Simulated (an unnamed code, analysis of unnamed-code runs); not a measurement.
# The substitutional impurity Tl_Ba in BaO (Fm-3m) at charge 0, part 2 of 2

Wanted: the geometry of Tl_Ba at charge 0 in BaO (Fm-3m), and the states that it brings. We take a cell of 64 host atoms with 1 Ba taken out and 1 Tl put in.

unnamed code; plane-wave PAW DFT, LDA; relaxation and single points of a defect supercell.

So far: The starting structure; Relaxing the atoms, LDA.

## (3) Single point

Level of this step: plane-wave PAW DFT, LDA; single point of a neutral defect supercell on the structure relaxed with LDA (unnamed code).

The relaxed structure is kept and the sampling changed to a 2×2×2 shifted mesh. This run also reports how far each state near the gap is spread, and the spin density at the nuclei.

The sampling is now a 2×2×2 shifted mesh.

Contents of q0_M1.point/input.yaml:

```yaml
crystal:
  checkpoint: "../q0_M1.relax_smeared.run"
  host: checkpoint
basis:
  ecutwfc: 420
  xc_grid: 2
hamiltonian:
  xc: lda
kpoints:
  mp_grid: { grid: [2, 2, 2], shift: [0.5, 0.5, 0.5] }
magnetization:
  spin_polarized: true
  initial_magnetization: 1
  spin_locking: { lock_magnetization: hard }
scf:
  occupations: { method: fermi_dirac, width: 0.01 }
  max_iter: 100
output:
  forces: true
  eigenvalues: true
  charged_corrections:
    epsilon: 4.31
    static_epsilon: 77.09
    defect_position: [0.5, 0.5, 0.5]
  eigenstates: { localisation: true }
  populations: true
  efg: {}
  band_densities: [{ bands: [v1, v1] }, { bands: [c1, c1] }]
  write_density: true
  write_potential: true
  volumetric_format: npy
checkpoint:
  write: "../q0_M1.point.run"
  compress: false
  write_wavefunctions: false
  write_every: 100000
```

Run with:

```
$ dft run input.yaml --threads 4 --pin off --max-ram 14131MiB --backend cpu --events-out ev --progress --plain --runs-dir out
```

Numbers of over 12 decimals in the logs are rounded to 6 here.

The program printed:

```text
[...]
crystal.checkpoint: the structure is that of <dir>, a `relax` run, at its step 24: its result, under lda at a charge of 0 e; 64 atoms read, 0 with a starting moment; no density is read with it (checkpoint.read); crystal.structure_sha256 for this input is
Ba, Tl: output.efg is read without spin–orbit coupling, which moves field gradients at and beside such atoms by some per cent and up to a factor of two; PAW files take it under magnetization.noncollinear and magnetization.spin_orbit
[...]
Crystal: 64 atoms, lattice volume = 1283.683 Å³
Basis set: ecut = 420 eV, 25173 PW (Γ), exchange–correlation on 150×150×150 points (8 copies of the dense FFT grid, shifted against one another)
Bands: 322, of which v1, the nominal top of the filled ones, is band 258 counted from 1 (257 counted from 0)
Symmetry: 1 space group operations
[...]
k-points: 4 of 8 (time reversal used)
[...]
Starting moments: Σ|m| = 1 μB on 64 of 64 sites
[...]
SCF iter   1: F=—  HF=-208187.796984 eV  |F-HF|=—  |Δ(HF+E_count)|=         —  Δρ=5.03e-2 (↑4.93e-2 ↓5.03e-2)  dr2=1.16e2  dr2_m=8.71e-2  M=1.000 μB ∫|m|=1.103 μB  β_m=0.30  ethr=3.10e-3  ⟨swp⟩=7.0  Hψ=11792  notcnv=0  defer=342
[...]
spin=Collinear: Resta preconditioning applied to the charge; magnetization (m = ρ↑ − ρ↓) channel mixes plain (no charge-response kernel on spin).
SCF iter   2: F=—  HF=-208166.520952 eV  |F-HF|=—  |Δ(HF+E_count)|=    2.13e1  Δρ=1.24e-2 (↑1.14e-2 ↓1.24e-2)  dr2=1.04e1  dr2_m=7.01e-2  M=1.000 μB ∫|m|=1.111 μB  β_m=0.32  ethr=3.10e-3  ⟨swp⟩=3.0  Hψ=4884  notcnv=0  defer=464
[...]
SCF iter  18: F=-208164.622270 eV  HF=-208164.622270 eV  |F-HF|=2.44e-9  |Δ(HF+E_count)|=   2.24e-9  Δρ=3.29e-7 (↑2.10e-7 ↓3.29e-7)  dr2=3.48e-9  dr2_m=4.61e-10  M=1.000 μB ∫|m|=1.122 μB  ethr=1.23e-11  ⟨swp⟩=6.0  Hψ=12673  notcnv=0
SCF 1 converged in 18 iterations: F = -208164.622270 eV  dr2 = 3.48e-9
[...]
SCF converged after 18 iterations
[...]
Magnetization: 1.0000 μB (258.0000 up, 257.0000 down)
Absolute magnetization: 1.1092 μB (∫|ρ↑−ρ↓|, with the PAW one-centre terms)
[...]
Per-site moments (μB) at R_I (Å): [(0.00239538, 1.055369), (0.00135673, 1.053472), (0.000937806, 1.046122), [... 61 left out ...]
Free energy (F): -208164.622270 eV
[...]
Internal energy: -208164.610260 eV  (E = F + TS)
E sigma→0 (E₀):  -208164.616265 eV
Entropy (-TS):   -0.012010 eV (-0.188 meV/atom)
Fermi energy:    8.743223 (↑ 10.079257, ↓ 8.742164) eV
[...]
--- Forces (eV/Å), atoms counted from 1 ---
  atom   1  Ba    -0.19093644     0.18862234     0.18556179
  atom   2  Ba    -0.21781365     0.08555676     0.07938536
  [... 24 atoms left out ...]
  atom  27  Ba    -0.41327290     0.05778939     0.41599273
  atom  28  Ba    -0.41598973     0.41783938     0.05741452
  [... 2 atoms left out ...]
  atom  31  O      0.53576236    -0.01590635    -0.01484950
  [... 14 atoms left out ...]
  atom  46  O      0.02494346     0.53796865    -0.02114226
  [... 6 atoms left out ...]
  atom  53  O      0.02628953    -0.02550141     0.54056118
  [... 3 atoms left out ...]
  atom  57  Tl     0.37386265    -0.37506214    -0.36613165
  atom  58  Ba    -0.05760725     0.41291082     0.41622266
  [... 2 atoms left out ...]
  atom  61  O      0.01737477    -0.01725736    -0.53672665
  atom  62  O      0.01619664    -0.53606143    -0.01483069
  atom  63  O     -0.53775918    -0.02456587    -0.02249623
  [... 1 atom left out ...]
  max |Σ_I F_I| component: 6.01e-6 eV/Å
--- PAW observables at the nuclei: V_zz in 10²¹ V/m², potentials from the cell's mean, atoms counted from 1 ---
  [... 52 lines on atoms farther from the defect left out ...]
  atom  27  Ba V_zz =   +10.258034   η = 0.5239   by run symmetry: allowed
            electrostatic potential = -9626.818500 V   contact ρ = 2057500.929967 e/Å³   contact ρ_s (e/Å³): all electrons -0.095652, valence -0.095178
  atom  28  Ba V_zz =   +10.184132   η = 0.5427   by run symmetry: allowed
[...]
atom  31  O  V_zz =    +2.724350   η = 0.0228   by run symmetry: allowed
[...]
atom  46  O  V_zz =    +6.641630   η = 0.0159   by run symmetry: allowed
[...]
atom  53  O  V_zz =    +6.622733   η = 0.0169   by run symmetry: allowed
[...]
atom  57  Tl V_zz =    -0.380643   η = 0.6598   by run symmetry: allowed
[...]
atom  58  Ba V_zz =   +10.261601   η = 0.5245   by run symmetry: allowed
[...]
atom  61  O  V_zz =    +2.744030   η = 0.0224   by run symmetry: allowed
[...]
atom  62  O  V_zz =    +2.720727   η = 0.0220   by run symmetry: allowed
[...]
atom  63  O  V_zz =    +6.640403   η = 0.0160   by run symmetry: allowed
[...]
--- Band table (eV; the first three rows and the last of 8) ---
[...]
[... further k-points left out ...]
--- Löwdin populations: 64 sites ---
  site symbol       q [e]    m [muB]
     0     Ba      8.2886     0.0015
     1     Ba      8.2870     0.0010
  [... 24 atoms left out ...]
    26     Ba      8.2773    -0.0001
    27     Ba      8.2773    -0.0001
  [... 2 atoms left out ...]
    30      O      7.2448     0.1026
  [... 14 atoms left out ...]
    45      O      7.1389     0.1071
  [... 6 atoms left out ...]
    52      O      7.1400     0.1073
  [... 3 atoms left out ...]
    56     Tl     13.0950     0.1051
    57     Ba      8.2773    -0.0001
  [... 2 atoms left out ...]
    60      O      7.2445     0.1025
    61      O      7.2448     0.1026
    62      O      7.1391     0.1072
  [... 1 atom left out ...]
  spilling = 0.023081 (of n_electrons = 515.000000)
--- Band densities, each state counted as filled ---
  window                                       electrons  max residual (eV)  cut levels
  bands: [v1, v1]                    1.000000 + 1.000000             2.7e-8           1
  bands: [c1, c1]                    1.000000 + 1.000000             3.7e-5           0
```

Wall time 7.7 min (4 threads of Arm Neoverse V1, shared host); peak memory 7.5 GiB.

In the SCF lines HF is the Harris–Foulkes energy and dr2 the Hartree energy of the density residual, in eV; the loop may stop once dr2 is under the threshold and the program's other checks hold. Hψ counts applications of the Hamiltonian.

Under LDA at a 2×2×2 shifted mesh the largest force component on this structure is 0.54 eV/Å, so it isn't at rest in these settings.

States next to the filling edge at the first k-point, on the run's own zero (eigenstates.tsv). The participation number counts the atoms that a state is spread over, of 64; bands count from 0.

```tsv
spin	band	energy (eV)	occupation	participation	largest share on	share
down	251	8.549	1.00	30.8	O23	0.05
down	252	8.566	1.00	31.1	O40	0.07
down	253	8.582	1.00	25.7	O39	0.07
down	254	8.696	0.99	26.6	O6	0.09
down	255	8.713	0.95	22.8	O39	0.11
down	256	8.724	0.86	23.1	O6	0.09
down	257	8.752	0.26	9.5	Tl57	0.16
down	258	11.456	0.00	57.6	Ba58	0.04
down	259	11.496	0.00	60.6	Ba42	0.02
down	260	11.544	0.00	57.2	Ba28	0.04
down	261	11.791	0.00	52.6	Tl57	0.05
up	252	8.546	1.00	18.8	Tl57	0.11
up	253	8.555	1.00	37.3	O39	0.05
up	254	8.566	1.00	26.1	O39	0.07
up	255	8.681	1.00	26.7	O5	0.08
up	256	8.697	1.00	22.7	O39	0.11
up	257	8.705	1.00	23.6	O6	0.09
up	258	11.445	0.00	56.4	Ba58	0.04
up	259	11.491	0.00	60.7	Ba42	0.02
up	260	11.536	0.00	56.0	Ba28	0.04
up	261	11.775	0.00	47.3	Tl57	0.07
up	262	11.824	0.00	39.3	Tl57	0.09
```

Valence electrons by atom (Löwdin), nearest atoms first, with the excess over far atoms of the same element, which can also hold differences between inequivalent host sites (the log counts sites from 0):

```tsv
atom	distance from the centre (Å)	electrons	excess
Tl57	0.23	13.095	-
O46	2.70	7.139	-0.172
O53	2.71	7.140	-0.171
O63	2.71	7.139	-0.171
O31	3.04	7.245	-0.066
O61	3.05	7.244	-0.066
O62	3.05	7.245	-0.066
Ba27	3.60	8.277	-0.011
```

The largest moments in the atoms' spheres: O53 0.10, O63 0.10, O46 0.10, O62 0.10, O31 0.10, O61 0.10 μB.

Contact couplings A = (2/3) μ0 ge μB gN μN ρs / (2S h), for each element's most abundant magnetic isotope:

```tsv
atom	isotope	distance from the centre (Å)	contact spin density (e/Å³)	A (MHz)
Tl57	205Tl	0.23	63.4	24635.6
Ba41	137Ba	5.39	0.262	19.4
Ba25	137Ba	5.40	0.262	19.4
Ba49	137Ba	5.39	0.258	19.1
O63	17O	2.71	0.111	-10.0
O53	17O	2.71	0.111	-10.0
O46	17O	2.70	0.111	-10.0
O31	17O	3.04	0.0909	-8.2
O61	17O	3.05	0.0909	-8.2
O62	17O	3.05	0.0909	-8.2
```

Spin density in the ac plane at fractional y = 0.500, through the centre, with atoms of Ba and O and Tl within 0.45 Å of it.

Values in e/Å³, 13 rows by 16 columns, each cell a mean:
```
 0.00  0.00  0.00  0.00  0.00  0.00  0.00  0.00  0.00  0.00  0.00  0.00  0.00  0.00  0.00  0.00
 0.00  0.00  0.00  0.00  0.00  0.00  0.00  0.01  0.01  0.00  0.00  0.00  0.00  0.00  0.00  0.00
 0.00  0.00  0.00  0.00  0.00  0.00  0.00  0.05  0.08  0.00  0.00  0.00  0.00  0.00  0.00  0.00
 0.00  0.00  0.00  0.00  0.00  0.00  0.00  0.03  0.06  0.00  0.00  0.00  0.00  0.00  0.00  0.00
 0.00  0.00  0.00  0.00  0.00  0.00  0.00  0.00  0.00  0.00  0.00  0.00  0.00  0.00  0.00  0.00
 0.00  0.00  0.01  0.01  0.01  0.00  0.01  0.02  0.02  0.01  0.00  0.01  0.01  0.00  0.00  0.00
 0.00  0.00  0.03  0.10  0.08  0.00  0.01  0.01 -0.02  0.01  0.00  0.10  0.09  0.02  0.00  0.00
 0.00  0.00  0.00  0.00  0.00  0.00  0.00  0.01  0.00  0.00  0.00  0.00  0.00  0.00  0.00  0.00
 0.00  0.00  0.00  0.00  0.00  0.00  0.00  0.01  0.02  0.00  0.00  0.00  0.00  0.00  0.00  0.00
 0.01  0.00  0.00  0.00  0.00  0.00  0.00  0.05  0.11  0.00  0.00  0.00  0.00  0.00  0.00  0.00
 0.00  0.00  0.00  0.00  0.00  0.00  0.00  0.02  0.05  0.00  0.00  0.00  0.00  0.00  0.00  0.00
 0.00  0.00  0.00  0.00  0.00  0.00  0.00  0.00  0.00  0.00  0.00  0.00  0.00  0.00  0.00  0.00
 0.00  0.00  0.00  0.01  0.01  0.00  0.00  0.00  0.00  0.00  0.00  0.00  0.01  0.00  0.00  0.00
```
Columns run along a (10.9 Å), rows up along c (10.9 Å). Atoms in or near the plane, at fractional coordinates: Ba at (0.01, 0.99), Ba at (0.26, 0.25), O at (0.99, 0.25), O at (0.24, 0.01), Ba at (0.00, 0.49), Ba at (0.27, 0.73), O at (0.99, 0.76), O at (0.22, 0.50), Ba at (0.51, 0.00), Ba at (0.76, 0.24), O at (0.50, 0.25), O at (0.75, 0.01), Tl at (0.51, 0.49), Ba at (0.75, 0.74) and more.

Electrostatic potential energy in the ac plane at fractional y = 0.500, through the centre, with atoms of Ba and O and Tl within 0.45 Å of it. With pseudopotentials it is smooth inside the atoms' cores, unlike the true potential.

Ten even steps from '_' (-34 eV) to '@' (13 eV), each cell a mean:
```
____::**@@@@**--==%%@@@@%%==..____..==%%@@%%--::==@@@@@@**::__
::::++##@@@@@@@@@@@@@@@@%%##++----++##@@@@@@@@@@@@@@@@@@%%++--
####%%@@@@@@@@@@@@@@@@@@@@@@%%%%%%%%@@@@@@@@@@@@@@@@@@@@@@%%##
@@@@@@@@@@@@%%######%%@@@@@@%%**##@@@@@@@@%%##**##%%@@@@@@@@@@
==%%@@@@@@%%++--::--++##@@%%--__..**@@@@##++::::::++##@@@@##--
__++@@@@%%**::______::**%%%%::__..**@@%%**::______::**@@%%--__
--##@@@@%%**::______::++%%@@%%**##@@@@%%**::______::**%%@@**::
@@@@@@@@@@##==::..::==##@@@@@@@@@@@@@@@@##++::..::==##@@@@@@@@
@@@@@@@@@@@@%%**++**##%%@@@@@@@@@@@@@@@@@@%%##**##%%%%@@@@@@@@
**##%%@@@@@@@@@@@@@@@@@@@@@@%%%%%%%%@@@@@@@@@@@@@@@@@@@@%%##**
..--++%%@@%%++==##@@@@@@@@%%==::..--##@@@@@@**++**@@@@%%**--::
____--##@@==____--@@@@@@%%++________--%%@@##..__..##@@%%==..__
__..--##@@**::..++@@@@@@%%++________--%%@@%%::__::%%@@%%++..__
::--**%%@@@@%%%%@@@@@@@@@@##==....::**%%@@@@%%%%%%@@@@%%##==::
####%%@@@@@@@@@@@@@@@@@@@@@@%%####%%@@@@@@@@@@@@@@@@@@@@%%%%##
@@@@@@@@@@%%##**++**##%%@@@@@@@@@@@@@@@@@@%%##****##%%@@@@@@@@
==%%@@@@@@##--....::==##@@@@##==++%%@@@@%%++::..::==##@@@@%%++
__--@@@@%%++..______::**@@@@--____++@@@@##--______..++%%@@==__
::**@@@@%%**::____..--**@@@@==....**@@@@##--______::++%%@@**::
%%@@@@@@@@##++------**%%@@@@@@%%%%@@@@@@%%**--::::==##@@@@@@@@
@@@@@@@@@@@@%%%%##%%%%@@@@@@@@%%%%@@@@@@@@%%######%%@@@@@@@@@@
**##%%@@@@@@@@@@@@@@@@@@@@%%**++++**%%@@@@@@@@@@@@@@@@@@@@%%##
..::==##@@@@**::--%%@@@@%%++::....::++%%@@@@++--**@@@@@@##++::
____::**@@%%::____++@@@@##--..____..==##@@##..__..##@@@@**::__
```
Columns run along a (10.9 Å; values clipped at the 3rd and 97th percentile), rows up along c (10.9 Å). Atoms in or near the plane, at fractional coordinates: Ba at (0.01, 0.99), Ba at (0.26, 0.25), O at (0.99, 0.25), O at (0.24, 0.01), Ba at (0.00, 0.49), Ba at (0.27, 0.73), O at (0.99, 0.76), O at (0.22, 0.50), Ba at (0.51, 0.00), Ba at (0.76, 0.24), O at (0.50, 0.25), O at (0.75, 0.01), Tl at (0.51, 0.49), Ba at (0.75, 0.74) and more.

Valence density in the ac plane at fractional y = 0.500, through the centre, with atoms of Ba and O and Tl within 0.45 Å of it. It is the smooth field of the valence electrons, not physical close to the nuclei.

Ten steps, logarithmic in the rise over the least value, from '0' (0.1 e/Å³) to '9' (6.5 e/Å³), each cell a mean:
```
5664346875313566665335887522466
6653123442101356653213454211356
4431001111000234431001222100134
4310002343211356642112444210234
7531135666533589963235666532468
9742246656643589963246656643589
8631246645653356642246646643468
4310135666531122210135666531234
2100023454310011110013444310012
4421123432100123331112333200234
6653357763101357764224676422466
5664479984212579986335899633565
5664468974212589986335898533565
6642245542101467764223565312456
4320012222100234432101222100134
4310023554311133321012444311134
7631145666532367752135666542357
9852256546643589974246645653479
8742246656643479863246655653468
5421135665421245542124666531235
2210012333200123321012344310012
4431124443101345543112443210134
6653247885312566665335787421356
4664358997423664465336998632466
```
Columns run along a (10.9 Å), rows up along c (10.9 Å). Atoms in or near the plane, at fractional coordinates: Ba at (0.01, 0.99), Ba at (0.26, 0.25), O at (0.99, 0.25), O at (0.24, 0.01), Ba at (0.00, 0.49), Ba at (0.27, 0.73), O at (0.99, 0.76), O at (0.22, 0.50), Ba at (0.51, 0.00), Ba at (0.76, 0.24), O at (0.50, 0.25), O at (0.75, 0.01), Tl at (0.51, 0.49), Ba at (0.75, 0.74) and more.

## (4) What came out

```yaml
charge: 0
total_moment: 1.00 μB, locked in the input
energy_gained_in_the_first_finished_relaxation_of_this_state_as_set_up: 1.45 eV, from the randomly displaced start
largest_displacement_from_the_ideal_sites: 0.33 Å
neighbours_of_tl57: O 2.58, O 2.58, O 2.58, O 3.19, O 3.19, O 3.19 Å
move_of_tl57_off_its_site: 0.23 Å
states_at_the_filling_edge: filled in part
largest_moment_in_an_atom_s_sphere: 0.10 μB on O53; 5 others come within a tenth of that
```

**Reading.** At charge 0 the cell relaxes by 1.45 eV from its start (a figure that depends in part on that start) in its first finished relaxation; after the last one (LDA) atoms stand up to 0.33 Å from the ideal sites. The energy fell by 1.453 eV from the randomly displaced start; against the sites as typed, O62 ends farthest off, by 0.33 Å, once the mean shift is taken out. Under LDA at a 2×2×2 shifted mesh, some levels at the filling edge are filled in part, under a smearing of 0.01 eV. Limits: the static dielectric constant is over ten times the electronic one, which points to a soft mode and may be far too large; LDA makes the gap too small and tends to spread out bound carriers; spin–orbit coupling, which can matter with heavy atoms, is left out; force components of up to 0.54 eV/Å remain in a run at the final settings.

[Logs are printed without paths, hosts, clocks, repeated set-up lines and the standing remarks that a program may print on its own settings, such as how far it seeks lower states.]

[Hosts, paths, dates, database ids (printed as entryN), source tags and the programs' standing remarks are cut or masked in the printed files.]

[A defect's name tells the site on which it was built; relaxed atoms can leave that site.]

[For some hosts the program warned that the k-mesh of the response run may be too coarse for force constants and the static dielectric constant; such warnings are not shown here.]
